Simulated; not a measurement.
**Simulated STM of Cu(111)-(2x1)-Au surface alloy**

Aim: Tersoff-Hamann images and vacuum spectra of Cu(111)-(2x1)-Au surface alloy.

Calculated with an electronic-structure code; plane-wave DFT, PBE, built-in PAW, in the first sound run; inputs show where later runs differ.

## 1. Starting point

The cell holds 8 atoms: 7 Cu and 1 Au. Its edges and angles: a = 5.105 Å, b = 2.553 Å, c = 23.617 Å, α = 90.0°, β = 90.0°, γ = 60.0°. Vacuum lies along c.

## 2. Relaxation

The structure is relaxed first, because levels and dipoles at a surface follow the positions of the outer atoms.

File input.yaml:

```yaml
crystal:
  lattice:
    - [5.1053109602, 0.0, 0.0]
    - [1.27632774, 2.2106644929, 0.0]
    - [0.0, 0.0, 23.6167034153]
  atoms:
    - { symbol: Cu, position: [0.0, 0.0, 0.359914754] }
    - { symbol: Cu, position: [0.5, 0.0, 0.359914754] }
    - { symbol: Cu, position: [0.16666667, 0.33333333, 0.4481673113] }
    - { symbol: Cu, position: [0.66666667, 0.33333333, 0.4481673113] }
    - { symbol: Cu, position: [0.33333333, 0.66666667, 0.5364198686] }
    - { symbol: Cu, position: [0.83333333, 0.66666667, 0.5364198686] }
    - { symbol: Cu, position: [0.0, 0.0, 0.6246724259] }
    - { symbol: Au, position: [0.5, 0.0, 0.640085246] }
kpoints:
  mp_grid: { grid: [6, 12, 1] }
hamiltonian:
  xc: pbe
scf:
  occupations: { method: fermi_dirac, width: 0.1 }
  convergence: { dr2_threshold: 1.0e-08 }
efield:
  axis: 3
  dipole_correction: true
  ramp_position: 0.97
  ramp_width: 0.06
relax:
  f_tol: 0.015
  max_steps: 90
  constraints: [{ sites: [0, 1, 2, 3] }]
output:
  write_potential: true
  write_density: true
  volumetric_format: npy
```

Command:

```sh
$ dft run input.yaml --threads 4 --pin off --max-ram 6144MiB --backend cpu --events-out ev --progress --plain --runs-dir out
```

Numbers of over 12 decimals in the logs are rounded to 6 here.

Output:

```text
Engine: dft, aarch64-unknown-linux-gnu
Pseudopotentials: kind: paw
Pseudopotential: Cu, paw, valence charge 19, recommended cutoff 420 eV (normal), Cu.paw
Pseudopotential: Au, paw, valence charge 19, recommended cutoff 420 eV (normal), Au.paw
Functional definition: PBE
  parameter kappa = 0.804
  parameter beta = 0.066725
  exchange = pbe_x(kappa = kappa, mu = beta*pi^2/3)
  correlation = pbe_c(beta = beta)
Crystal: 8 atoms, lattice volume = 266.541 Å³
Basis set: ecut = 420 eV, 5261 PW (Γ), exchange–correlation on 72×36×320 points (8 copies of the dense FFT grid, shifted against one another)
Bands: 92, of which v1, the nominal top of the filled ones, is band 76 counted from 1 (75 counted from 0)
Symmetry: 2 space group operations
Space group: Pm (ITA 6), of the structure as read, at distance tolerance 6.4e-5 Å
k-points: 25 of 72 (time reversal used)
Non-local potential: Cu, projectors of the file, l = 0: 3, l = 1: 2, l = 2: 3, l = 3: 1
Non-local potential: Au, projectors of the file, l = 0: 3, l = 1: 2, l = 2: 2, l = 3: 1
PAW form: soft (Blöchl's): semilocal exchange-correlation on the pseudo side does not see the compensation charge
PAW one-centre angular grid: Cu, 590 points (default); XC on 64 Gauss nodes
PAW one-centre angular grid: Au, 590 points (default); XC on 64 Gauss nodes
Initial density: superposition of atomic densities (neutral atoms: chi_scale 0, normalization atom), corrected by the library's trained network
Initial wavefunctions: pseudopotential atomic-orbital guess
Functional: x = pbe(κ = 0.804, μ = 0.219515), c = pbe(β = 0.066725)
SCF iter   1: F=—  HF=-59523.903487 eV  |F-HF|=—  |Δ(HF+E_count)|=         —  Δρ=2.74e-3  dr2=1.81e-1  ethr=1.77e-3  p=-0.014 e·Å  D=-9.26e-3 V/Å  ΔV_dip=0.22 eV  dr2_dipole=6.28e-2  V_vac-E_F(+/−)=4.86/4.64 eV  ⟨swp⟩=7.3  Hψ=9676  notcnv=0  defer=101
efield: sawtooth ramp at fractional position 0.9700 (set: `efield.ramp_position`, or a place that a band, a saddle search or an elastic batch's reference lends), width 0.0600; the density the first Hamiltonian is built on has a dipole p = -0.014 e·Å; the dipole correction subtracts the counter field D = -9.26e-3 V/Å, which shifts the + side's vacuum level by +0.22 eV against the − side's; the planar-averaged density in the ramp window peaks in size at 5.7e-5 e/Å³
preconditioner: auto → LDOS  [metal: Δε(μ)=0.144 eV  Ē_g=8.708 eV  σ=0.100 eV  W_gap=0.32  n_scr=54 (ndim 8)  ℏωp=21.3 eV  f_vac=0.591  D(μ)=2.70/eV (n_scr^D=10)  β→1.0]
SCF iter   2: F=—  HF=-59523.917411 eV  |F-HF|=—  |Δ(HF+E_count)|=   1.39e-2  Δρ=3.63e-3  dr2=5.64e-2  ethr=1.19e-4  p=-0.015 e·Å  D=-9.93e-3 V/Å  ΔV_dip=0.23 eV  dr2_dipole=9.46e-3  V_vac-E_F(+/−)=5.04/4.81 eV  ⟨swp⟩=2.6  Hψ=3943  notcnv=0  defer=137
SCF iter   3: F=—  HF=-59523.911109 eV  |F-HF|=—  |Δ(HF+E_count)|=   6.30e-3  Δρ=9.96e-4  dr2=3.48e-3  ethr=3.71e-5  p=-0.015 e·Å  D=-1.02e-2 V/Å  ΔV_dip=0.24 eV  dr2_dipole=9.01e-4  V_vac-E_F(+/−)=5.01/4.77 eV  ⟨swp⟩=2.0  Hψ=3338  notcnv=0  defer=137
SCF iter   4: F=—  HF=-59523.911053 eV  |F-HF|=—  |Δ(HF+E_count)|=   5.64e-5  Δρ=8.16e-4  dr2=1.62e-3  ethr=2.29e-6  p=-0.016 e·Å  D=-1.08e-2 V/Å  ΔV_dip=0.25 eV  dr2_dipole=4.29e-5  V_vac-E_F(+/−)=5.00/4.75 eV  ⟨swp⟩=3.3  Hψ=4318  notcnv=0  defer=137
SCF iter   5: F=—  HF=-59523.910965 eV  |F-HF|=—  |Δ(HF+E_count)|=   8.84e-5  Δρ=2.77e-4  dr2=1.77e-4  ethr=1.07e-6  p=-0.016 e·Å  D=-1.11e-2 V/Å  ΔV_dip=0.26 eV  dr2_dipole=6.74e-6  V_vac-E_F(+/−)=5.02/4.76 eV  ⟨swp⟩=2.0  Hψ=2861  notcnv=0  defer=137
SCF iter   6: F=—  HF=-59523.910971 eV  |F-HF|=—  |Δ(HF+E_count)|=   6.31e-6  Δρ=8.59e-5  dr2=1.75e-5  ethr=1.16e-7  p=-0.016 e·Å  D=-1.12e-2 V/Å  ΔV_dip=0.26 eV  dr2_dipole=1.69e-7  V_vac-E_F(+/−)=5.02/4.76 eV  ⟨swp⟩=2.0  Hψ=3141  notcnv=0  defer=137
SCF iter   7: F=—  HF=-59523.910987 eV  |F-HF|=—  |Δ(HF+E_count)|=   1.64e-5  Δρ=3.37e-5  dr2=2.00e-6  ethr=1.15e-8  p=-0.016 e·Å  D=-1.12e-2 V/Å  ΔV_dip=0.26 eV  dr2_dipole=5.96e-11  V_vac-E_F(+/−)=5.03/4.76 eV  ⟨swp⟩=2.1  Hψ=3409  notcnv=0  defer=137
SCF iter   8: F=—  HF=-59523.911059 eV  |F-HF|=—  |Δ(HF+E_count)|=   7.13e-5  Δρ=1.61e-5  dr2=5.82e-7  ethr=1.32e-9  p=-0.016 e·Å  D=-1.12e-2 V/Å  ΔV_dip=0.26 eV  dr2_dipole=1.34e-8  V_vac-E_F(+/−)=5.03/4.76 eV  ⟨swp⟩=2.6  Hψ=3748  notcnv=0  defer=134
SCF iter   9: F=—  HF=-59523.911061 eV  |F-HF|=—  |Δ(HF+E_count)|=   2.02e-6  Δρ=7.17e-6  dr2=1.11e-7  ethr=3.83e-10  p=-0.016 e·Å  D=-1.11e-2 V/Å  ΔV_dip=0.26 eV  dr2_dipole=1.57e-8  V_vac-E_F(+/−)=5.03/4.76 eV  ⟨swp⟩=2.0  Hψ=3174  notcnv=0  defer=134
SCF iter  10: F=—  HF=-59523.911061 eV  |F-HF|=—  |Δ(HF+E_count)|=   5.00e-7  Δρ=2.21e-6  dr2=1.37e-8  ethr=7.32e-11  p=-0.016 e·Å  D=-1.11e-2 V/Å  ΔV_dip=0.26 eV  dr2_dipole=1.46e-9  V_vac-E_F(+/−)=5.03/4.76 eV  ⟨swp⟩=2.1  Hψ=3217  notcnv=0  defer=134
SCF iter  11: F=-59523.911061 eV  HF=-59523.911061 eV  |F-HF|=1.53e-8  |Δ(HF+E_count)|=   4.42e-8  Δρ=1.76e-6  dr2=6.10e-9  ethr=6.58e-12  p=-0.016 e·Å  D=-1.11e-2 V/Å  ΔV_dip=0.26 eV  dr2_dipole=6.78e-10  V_vac-E_F(+/−)=5.03/4.76 eV  ⟨swp⟩=9.9  Hψ=15617  notcnv=0
SCF 1 converged in 11 iterations: F = -59523.911061 eV  dr2 = 6.10e-9
  greatest PAW one-centre occupation: 1.000 electrons in one spin orbital (limit 2), on the Au atom at site 7 (counted from 0), in its partial waves of l = 0
relax step   1: F+E_penalty+E_count = -59523.91106112 eV  Δ(F+E_penalty+E_count) = +0.000e0 eV  max|allowed force component| = 9.421e-2 eV/Å  Δτ_max = 0.0000 Å  (11 SCF iters, accepted)
Initial density: handed on by an earlier stage of this run
Initial wavefunctions: those handed on with the density
iter 1 solved again at ethr=1.73e-6 eV; its pass at ethr=3.10e-3 eV (dr2=2.63e-3 eV) is discarded
SCF iter   1: F=—  HF=-59523.913890 eV  |F-HF|=—  |Δ(HF+E_count)|=         —  Δρ=8.86e-4  dr2=2.30e-3  ethr=1.73e-6  p=-0.016 e·Å  D=-1.11e-2 V/Å  ΔV_dip=0.26 eV  dr2_dipole=1.18e-4  V_vac-E_F(+/−)=5.03/4.76 eV  ⟨swp⟩=2.9  Hψ=7307  notcnv=0  defer=145
efield: sawtooth ramp at fractional position 0.9700 (set: `efield.ramp_position`, or a place that a band, a saddle search or an elastic batch's reference lends), width 0.0600; the density the first Hamiltonian is built on has a dipole p = -0.016 e·Å; the dipole correction subtracts the counter field D = -1.11e-2 V/Å, which shifts the + side's vacuum level by +0.26 eV against the − side's; the planar-averaged density in the ramp window peaks in size at 3.1e-5 e/Å³
preconditioner: auto → LDOS  [metal: Δε(μ)=0.163 eV  Ē_g=8.789 eV  σ=0.100 eV  W_gap=0.35  n_scr=54 (ndim 8)  ℏωp=21.3 eV  f_vac=0.592  D(μ)=2.64/eV (n_scr^D=10)  β→1.0]
[...]
SCF iter   9: F=-59523.913356 eV  HF=-59523.913356 eV  |F-HF|=9.94e-9  |Δ(HF+E_count)|=   3.14e-8  Δρ=1.23e-6  dr2=3.35e-9  ethr=6.58e-12  p=-0.016 e·Å  D=-1.07e-2 V/Å  ΔV_dip=0.25 eV  dr2_dipole=2.62e-11  V_vac-E_F(+/−)=5.02/4.77 eV  ⟨swp⟩=9.2  Hψ=14839  notcnv=0
SCF 2 converged in 9 iterations: F = -59523.913356 eV  dr2 = 3.35e-9
relax step   2: F+E_penalty+E_count = -59523.91335601 eV  Δ(F+E_penalty+E_count) = -2.295e-3 eV  max|allowed force component| = 7.602e-2 eV/Å  Δτ_max = 0.0258 Å  (9 SCF iters, accepted)
SCF iter   1: F=—  HF=-59523.917098 eV  |F-HF|=—  |Δ(HF+E_count)|=         —  Δρ=1.58e-3  dr2=7.58e-3  ethr=3.84e-5  p=-0.016 e·Å  D=-1.07e-2 V/Å  ΔV_dip=0.25 eV  dr2_dipole=7.99e-4  V_vac-E_F(+/−)=5.01/4.76 eV  ⟨swp⟩=4.4  Hψ=5635  notcnv=0  defer=145
efield: sawtooth ramp at fractional position 0.9700 (set: `efield.ramp_position`, or a place that a band, a saddle search or an elastic batch's reference lends), width 0.0600; the density the first Hamiltonian is built on has a dipole p = -0.016 e·Å; the dipole correction subtracts the counter field D = -1.07e-2 V/Å, which shifts the + side's vacuum level by +0.25 eV against the − side's; the planar-averaged density in the ramp window peaks in size at 3.2e-5 e/Å³
preconditioner: auto → LDOS  [metal: Δε(μ)=0.171 eV  Ē_g=8.802 eV  σ=0.100 eV  W_gap=0.36  n_scr=54 (ndim 8)  ℏωp=21.3 eV  f_vac=0.593  D(μ)=2.64/eV (n_scr^D=10)  β→1.0]
SCF iter   2: F=—  HF=-59523.917778 eV  |F-HF|=—  |Δ(HF+E_count)|=   6.79e-4  Δρ=1.53e-3  dr2=1.04e-2  ethr=4.99e-6  p=-0.016 e·Å  D=-1.09e-2 V/Å  ΔV_dip=0.26 eV  dr2_dipole=7.32e-5  V_vac-E_F(+/−)=5.03/4.77 eV  ⟨swp⟩=3.0  Hψ=4533  notcnv=0  defer=145
SCF iter   3: F=—  HF=-59523.915490 eV  |F-HF|=—  |Δ(HF+E_count)|=   2.29e-3  Δρ=6.01e-4  dr2=7.21e-4  ethr=4.99e-6  p=-0.014 e·Å  D=-9.79e-3 V/Å  ΔV_dip=0.23 eV  dr2_dipole=7.28e-5  V_vac-E_F(+/−)=5.00/4.77 eV  ⟨swp⟩=2.1  Hψ=3464  notcnv=0  defer=145
SCF iter   4: F=—  HF=-59523.915373 eV  |F-HF|=—  |Δ(HF+E_count)|=   1.17e-4  Δρ=3.07e-4  dr2=1.45e-4  ethr=4.74e-7  p=-0.015 e·Å  D=-9.87e-3 V/Å  ΔV_dip=0.23 eV  dr2_dipole=1.42e-6  V_vac-E_F(+/−)=5.00/4.76 eV  ⟨swp⟩=3.2  Hψ=4396  notcnv=0  defer=145
SCF iter   5: F=—  HF=-59523.915344 eV  |F-HF|=—  |Δ(HF+E_count)|=   2.94e-5  Δρ=6.06e-5  dr2=5.88e-6  ethr=9.52e-8  p=-0.015 e·Å  D=-9.96e-3 V/Å  ΔV_dip=0.24 eV  dr2_dipole=1.93e-7  V_vac-E_F(+/−)=5.00/4.76 eV  ⟨swp⟩=2.1  Hψ=3187  notcnv=0  defer=145
SCF iter   6: F=—  HF=-59523.915427 eV  |F-HF|=—  |Δ(HF+E_count)|=   8.33e-5  Δρ=3.32e-5  dr2=1.93e-6  ethr=3.87e-9  p=-0.015 e·Å  D=-9.94e-3 V/Å  ΔV_dip=0.23 eV  dr2_dipole=1.65e-7  V_vac-E_F(+/−)=5.00/4.76 eV  ⟨swp⟩=2.8  Hψ=4292  notcnv=0  defer=145
SCF iter   7: F=—  HF=-59523.915427 eV  |F-HF|=—  |Δ(HF+E_count)|=   6.43e-8  Δρ=1.08e-5  dr2=4.53e-7  ethr=1.27e-9  p=-0.015 e·Å  D=-9.92e-3 V/Å  ΔV_dip=0.23 eV  dr2_dipole=1.08e-7  V_vac-E_F(+/−)=5.00/4.76 eV  ⟨swp⟩=2.1  Hψ=3171  notcnv=0  defer=145
SCF iter   8: F=—  HF=-59523.915428 eV  |F-HF|=—  |Δ(HF+E_count)|=   3.94e-7  Δρ=5.90e-6  dr2=8.12e-8  ethr=2.98e-10  p=-0.015 e·Å  D=-9.91e-3 V/Å  ΔV_dip=0.23 eV  dr2_dipole=2.07e-9  V_vac-E_F(+/−)=5.00/4.76 eV  ⟨swp⟩=2.3  Hψ=3209  notcnv=0  defer=145
SCF iter   9: F=—  HF=-59523.915428 eV  |F-HF|=—  |Δ(HF+E_count)|=   6.16e-8  Δρ=1.67e-6  dr2=2.03e-8  ethr=5.34e-11  p=-0.015 e·Å  D=-9.91e-3 V/Å  ΔV_dip=0.23 eV  dr2_dipole=6.43e-9  V_vac-E_F(+/−)=5.00/4.76 eV  ⟨swp⟩=2.0  Hψ=3191  notcnv=0  defer=145
SCF iter  10: F=-59523.915428 eV  HF=-59523.915428 eV  |F-HF|=1.89e-8  |Δ(HF+E_count)|=   2.05e-8  Δρ=1.26e-6  dr2=4.41e-9  ethr=6.58e-12  p=-0.015 e·Å  D=-9.91e-3 V/Å  ΔV_dip=0.23 eV  dr2_dipole=2.89e-10  V_vac-E_F(+/−)=5.00/4.76 eV  ⟨swp⟩=9.2  Hψ=14662  notcnv=0
SCF 3 converged in 10 iterations: F = -59523.915428 eV  dr2 = 4.41e-9
relax step   3: F+E_penalty+E_count = -59523.91542783 eV  Δ(F+E_penalty+E_count) = -2.072e-3 eV  max|allowed force component| = 1.472e-2 eV/Å  Δτ_max = 0.0376 Å  (10 SCF iters, accepted)
NSCF: frozen V_eff on 25 k-points
the band table was solved once a step of the walk had ended and its energy, with any forces and stress, was formed, with the checks that follow a solve (12660 applications of the Hamiltonian). They found nothing against the state; the energy, forces and stress were not computed again (output.eigenvalues in the input reference)
WARN: The input density's exchange-correlation potential varies sharply where the density is thin. Do not read a vacuum level from v_tot or v_xc, or from such a field of the output density. On a cell that repeats whose density bears no net charge and no dipole along the vacuum's axis use v_es (v_loc + v_h of the components); under efield.dipole_correction with no amplitude use v_es + v_field, which holds any external [...]
SCF converged after 10 iterations
Free energy (F): -59523.915428 eV
Harris-Foulkes:  -59523.915428 eV  (|F-HF|=1.89e-8)
Internal energy: -59523.828673 eV  (E = F + TS)
E sigma→0 (E₀):  -59523.872050 eV
Entropy (-TS):   -0.086755 eV (-10.844 meV/atom)
Fermi energy:    3.513657 eV
Dipole field:    D = -0.009931 V/Å  (p = -0.014629 e·Å, saw-weighted, corrected)
Work function:   Φ+ = 4.9989 eV   Φ− = 4.7644 eV
Levels:          The Fermi level and band energies are counted from a zero that moves with the ramp; work functions are not
--- Per-component energies (eV) ---
  E_band       = -4800.200650
  E_kinetic    = 2705.214409
  E_local      = -335921.746811  (includes V_loc(G=0)·N_el)
  E_nonlocal   = 2811.192897
  E_hartree    = 165113.154433
  E_xc         = -852.652076
  E_vxc        = -1081.030892  (∫ρ·V_xc dr)
  E_paw        = -21355.002393  (= ΣΔE_a)
  E_vpaw       = -3539.911624  (= ΣTr[D̂ρ^β])
  E_aug_tail   = 0.003377  (compensation charges beyond the density's cutoff)
  E_efield     = 0.000073  (sawtooth field / dipole correction)
  E_vefield    = -0.219935  (∫n·V_field dr)
  E_ewald      = 127976.007418
  E_smearing   = -0.086755  (= −TS)
  E_closure    = 0.000000  (closes the sum)
  Σ components = -59523.915428   (vs F -59523.915428, Δ=0.00e0)
--- Forces (eV/Å), atoms counted from 1 ---
  atom   1  Cu    -0.00210138     0.00121323     0.04449846
  atom   2  Cu     0.00160795    -0.00092835     0.01952632
  atom   3  Cu     0.02092772    -0.01208263    -0.03204095
  atom   4  Cu    -0.02021540     0.01167137    -0.04571999
  atom   5  Cu    -0.01050422     0.00606461    -0.01111057
  atom   6  Cu     0.00909135    -0.00524889     0.00866806
  atom   7  Cu     0.00011655    -0.00006729     0.01472198
  atom   8  Au     0.00107686    -0.00062172     0.00146790
  max |Σ_I F_I| component: 1.12e-5 eV/Å
--- Band table (eV; the first three rows and the last of 25) ---
  k-point 0: bands = [... 72 lower, 2.0088, 2.0798, 2.1670, 2.2759, 3.0610, 3.3596, 4.3255, 4.8698, ... 12 higher]
  k-point 1: bands = [... 72 lower, 1.9015, 2.0027, 2.0507, 2.5959, 3.3892, 3.7023, 4.1757, 5.1472, ... 12 higher]
  k-point 2: bands = [... 72 lower, 1.9282, 1.9450, 2.0179, 3.3108, 3.4753, 4.2003, 4.9092, 5.4893, ... 12 higher]
  k-point 24: bands = [... 72 lower, 3.4081, 3.5005, 4.0549, 4.4784, 5.3326, 5.9433, 7.5334, 7.8085, ... 12 higher]
--- Relaxed structure (3 steps of the walk, 3 accepted, 0 SCFs on fresh bases) ---
  F+E_penalty+E_count = -59523.91542783 eV   max|allowed force component| = 1.472e-2 eV/Å
  atoms:
    - { symbol: Cu, position: [0.0, 0.0, 0.359914754] }
    - { symbol: Cu, position: [0.500000, 0, 0.359914754] }
    - { symbol: Cu, position: [0.166667, 0.333333, 0.4481673113] }
    - { symbol: Cu, position: [0.666667, 0.333333, 0.4481673113] }
    - { symbol: Cu, position: [0.333208, 0.666792, 0.536131] }
    - { symbol: Cu, position: [0.833682, 0.666318, 0.535656] }
    - { symbol: Cu, position: [-0.000498795, 0.000498795, 0.625261] }
    - { symbol: Au, position: [0.499677, 0.000322544, 0.637403] }
```

Run time: 61 s. Hardware: 4 threads of Arm Neoverse V1, shared host; peak memory 1 GiB; 3.9 min of CPU time.

Relaxation path:

```
step  energy less that of the first step (eV)  largest force component (eV/Å)
   1                                   0.0000                          0.0942
   2                                  -0.0023                          0.0760
   3                                  -0.0044                          0.0147
```

Forces are held to the 2 operations that the run works with; a distortion that breaks them can't arise in this run.

The atoms that moved most (Å):

```
atom      dx      dy      dz  length
 Au8  -0.001   0.001  -0.063   0.063
 Cu6   0.001  -0.001  -0.018   0.018
 Cu7  -0.002   0.001   0.014   0.014
 Cu5   0.000   0.000  -0.007   0.007
```

This step gave:

- energy at zero smearing: -59523.8721 eV
- work function, upper face: 4.999 eV
- work function, lower face: 4.764 eV
- dipole along the normal: -0.01463 e·Å
- step between the vacuum levels: 0.2345 eV

The relaxation took 3 steps and lowered the energy by 0.0044 eV; the largest force on the free atoms ends at 0.015 eV/Å.

The work function of the upper face is 5.00 eV.

(Part 1 of 3 ends here.)

[Logs are printed without paths, hosts, clocks, repeated set-up lines and the standing remarks that a program may print on its own settings, such as how far it seeks lower states.]

[Hosts, paths, dates, database ids (printed as entryN), source tags and the programs' standing remarks are cut or masked in the printed files.]
